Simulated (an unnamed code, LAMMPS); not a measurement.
# Localised basis functions on glassy 77SiO2-6B2O3-8CaO-8MgO (mol %) (142 atoms), part 2 of 2

Wanted: errors and times of a linear-scaling basis for glassy 77SiO2-6B2O3-8CaO-8MgO (mol %) (142 atoms). A setting counts as converged where the r.m.s. difference of forces stays under 1 % of the r.m.s. force.

unnamed code; Kohn-Sham DFT, PBE, PAW (set soft_2), plane waves.

The cell: 37 Si, 6 B, 4 Ca, 4 Mg and 91 O. The quench rate of 30 K/ps is orders of magnitude faster than experiment. The starting topology of bonds comes from the classical model. Sampling is at Γ alone, for a cell whose shortest periodic width is 12 Å.

So far, density (g/cm³): step 10 (what the reference run shows) 2.48.

### Step 11. Structure statistics

These statistics describe the geometry on which the runs were made.

Density 2.48 g/cm³, 13.27 Å³ an atom.

g(r), total and by pair (bins of 0.2 Å):

```csv
r (Å),total,O-O,O-Si,O-B,O-Ca,O-Mg,Si-Si
1.30,0.28,0.00,0.00,5.10,0.00,0.00,0.00
1.50,1.27,0.00,2.33,8.98,0.00,0.00,0.00
1.70,3.37,0.00,10.10,0.00,0.00,0.00,0.00
1.90,0.14,0.00,0.00,0.00,0.00,3.81,0.00
2.10,0.13,0.00,0.00,0.00,0.00,3.72,0.00
2.30,0.24,0.45,0.00,0.00,1.11,0.40,0.00
2.50,1.01,2.01,0.00,0.00,4.26,0.69,0.00
2.70,1.80,3.95,0.06,0.18,1.14,0.55,0.14
2.90,0.79,1.04,0.15,0.34,0.73,0.23,1.90
3.10,0.85,0.56,0.50,0.85,0.42,0.86,3.75
3.30,0.87,0.78,0.91,1.02,0.18,0.36,0.93
3.50,0.86,0.68,1.03,1.47,1.01,1.38,0.17
3.70,0.95,0.58,1.43,1.31,0.61,1.50,0.16
3.90,1.07,0.56,1.69,1.80,1.35,1.08,0.72
4.10,1.21,0.76,1.91,1.54,1.09,0.85,0.71
4.30,1.06,0.88,1.41,0.60,0.99,1.22,1.30
4.50,1.02,1.08,0.85,0.41,1.23,2.34,1.29
4.70,0.91,1.13,0.55,0.62,1.02,1.41,1.29
4.90,1.02,1.46,0.61,0.63,1.20,0.52,0.96
5.10,1.09,1.42,0.69,0.95,1.27,0.63,1.39
5.30,1.05,1.21,0.85,0.98,0.95,0.81,1.01
5.50,0.87,0.80,0.90,0.95,0.89,0.95,1.05
5.70,0.98,0.89,1.06,1.52,0.38,0.76,0.78
5.90,0.99,0.91,1.12,1.23,0.47,1.13,0.88
6.10,0.96,0.71,1.28,0.89,1.61,1.11,0.65
```

Bonds by pair of elements; cutoffs follow the first minimum of g(r), held within bounds set by covalent radii, and pairs that aren't listed don't count as bonded:

```csv
pair A-B,cutoff (Å),bonds,mean length (Å),spread (Å),shortest (Å),B about A,A about B
O-Si,2.08,148,1.63,0.032,1.57,1.63,4
O-B,1.83,21,1.44,0.043,1.38,0.231,3.5
O-Ca,3.22,25,2.62,0.221,2.31,0.275,6.25
O-Mg,2.42,16,2.05,0.107,1.90,0.176,4
```

How many atoms have how many bonded neighbours:

```csv
element,mean,2,3,4,5,6,7
B,3.5,0,3,3,0,0,0
Ca,6.25,0,0,0,1,1,2
Mg,4,0,1,2,1,0,0
O,2.31,63,28,0,0,0,0
Si,4,0,0,37,0,0,0
```

Oxygen atoms by the number of network formers (Si, P, Ge, B, Al, As, Ga) bound to them:

```csv
network formers bound to O,O atoms,per cent
0,0,0
1,13,14.3
2,78,85.7
```

Network units: each former by its oxygen neighbours and how many of them bridge to another former:

```csv
former,O neighbours,bridging O,atoms
Si,4,2,1
Si,4,3,10
Si,4,4,26
B,3,2,1
B,3,3,2
B,4,4,3
```

Rings of the network by King's shortest-path rule, up to 12 atoms, one path for each pair of neighbours; H, halogens, alkali and alkaline-earth atoms are left out, and the last column divides by all other atoms, bonded or not:

```csv
ring size (atoms),rings,per network atom
6,2,0.015
8,9,0.067
10,7,0.052
12,12,0.09
```

For some of the pairs, g(r) has its first main peak near 2.6 Å (O-O), 1.6 Å (O-Si), 1.4 Å (O-B), 2.5 Å (O-Ca), 2.0 Å (O-Mg) and 3.1 Å (Si-Si). By these cutoffs 50 % of B atoms have 3 and as many 4, 50 % of Ca atoms have 7, 50 % of Mg atoms have 4 and 69 % of O atoms have 2 bonded neighbours. 86 % of the oxygens bridge two formers (Si and B) and 14 % are non-bridging. The commonest Si unit has 4 oxygens, 4 of them shared with other formers (26 of 37 atoms). Rings of 12 atoms are the most common (40 % of those counted); sizes run from 6 to 12, where the search stops.

A closer look about Si11, which bears the longest force: 12 atoms, nearest first, numbered in the order of the input, with positions taken from that point.

```csv
atom,x,y,z,distance (Å),bonds,Löwdin charge (e),Fx,Fy,Fz (eV/Å)
Si11,0.00,0.00,0.00,0.00,4,1.70,-3.40,-1.98,-1.90
O140,0.29,0.46,1.48,1.57,2,-0.79,0.48,1.23,2.16
O82,1.20,0.29,-1.04,1.61,2,-0.79,1.03,0.93,-1.33
O135,-1.50,0.37,-0.55,1.64,2,-0.97,1.88,-0.60,0.68
O59,0.03,-1.66,0.15,1.67,2,-0.80,0.01,-0.29,-0.18
Mg50,-2.97,0.10,0.74,3.07,4,1.65,0.86,1.65,-0.32
Si12,0.47,-2.96,0.97,3.15,4,1.78,0.20,-0.99,-0.70
Si19,0.75,0.91,2.96,3.19,4,1.77,-1.44,-0.72,-1.11
Si29,2.22,0.10,-2.30,3.20,4,1.75,-0.41,-1.32,0.14
O74,-0.64,2.39,-2.13,3.26,2,-0.78,1.54,-0.73,-0.24
O106,3.23,0.47,0.79,3.36,2,-0.81,-0.46,-0.72,0.02
O107,-2.35,1.44,1.92,3.36,2,-1.01,-0.19,0.32,0.18
```

The column of bonds counts only the pairs O-Si within 2.08 Å, O-B within 1.83 Å, O-Ca within 3.22 Å, O-Mg within 2.42 Å; other neighbours, such as metal atoms beside each other in a compound, aren't counted, and periodic images can show an atom twice.

### Step 12. Outcome

```json
{"free energy per atom": "-642.2854 eV/atom", "pressure": "1.021 GPa", "r.m.s. force component": "1.116 eV/Å", "gap (highest filled to lowest empty level)": "2.472 eV", "wall time of the 5 DFT runs": "11 min"}
```

Against plane waves at 420 eV, the forces differ by 0.87 meV/Å (0.078 %) with support functions medium. At 142 atoms the fastest of the runs at a preset level, support functions low, takes roughly 3.5 times the time of plane waves (whose run also made extra analyses, so the like-for-like ratio is larger), in 13 SCF cycles against 10. Differences between support functions and plane waves include what basis error the plane-wave run still has. The force difference hardly changes among these support-function runs, which points to the basis of the plane-wave reference as its main source.

Between filled and empty levels lie 2.47 eV (at Γ alone); a semilocal functional tends to put such gaps too low. In a disordered cell it changes from sample to sample, and tail or defect levels can set it. With the cutoffs above, 50 % of B atoms have 3 and as many 4, 50 % of Ca atoms have 7, 50 % of Mg atoms have 4 and 69 % of O atoms have 2 bonded neighbours. 86 % of the oxygens bridge two formers (Si and B) and 14 % are non-bridging.

What to keep in mind: The force components of 1.1 eV/Å r.m.s. hold both thermal displacement and the mismatch between the potential that made the cell and DFT. The pressure of a single frame lacks the kinetic term.

Wall times in the study that this comes from, which may hold more runs than are used here (Ca4Mg4Si37B6O91, 142 atoms), on shared hosts:

| program | run | level | k-mesh | cutoff | hardware | runs | wall time |
| --- | --- | --- | --- | --- | --- | --- | --- |
| unnamed code | SCF and DOS | PBE | 1×1×1 | 420 eV | 4 threads of Arm Neoverse V2 | 2 | 50 s each |
| unnamed code | SCF | PBE, medium-accuracy support functions | 1×1×1 | 464 eV | 4 threads of Arm Neoverse V2 | 2 | 3 to 3.1 min each |
| unnamed code | SCF | PBE, low-accuracy support functions | 1×1×1 | 420 eV | 4 threads of Arm Neoverse V2 | 1 | 2.9 min |
| unnamed code | SCF (ended with an error) | – | – | – | 4 threads of Arm Neoverse V2 | 1 | 0.01 s |

[Logs are printed without paths, hosts, clocks, repeated set-up lines and the standing remarks that a program may print on its own settings, such as how far it seeks lower states.]

[Hosts, paths, dates, database ids (printed as entryN), source tags and the programs' standing remarks are cut or masked in the printed files.]
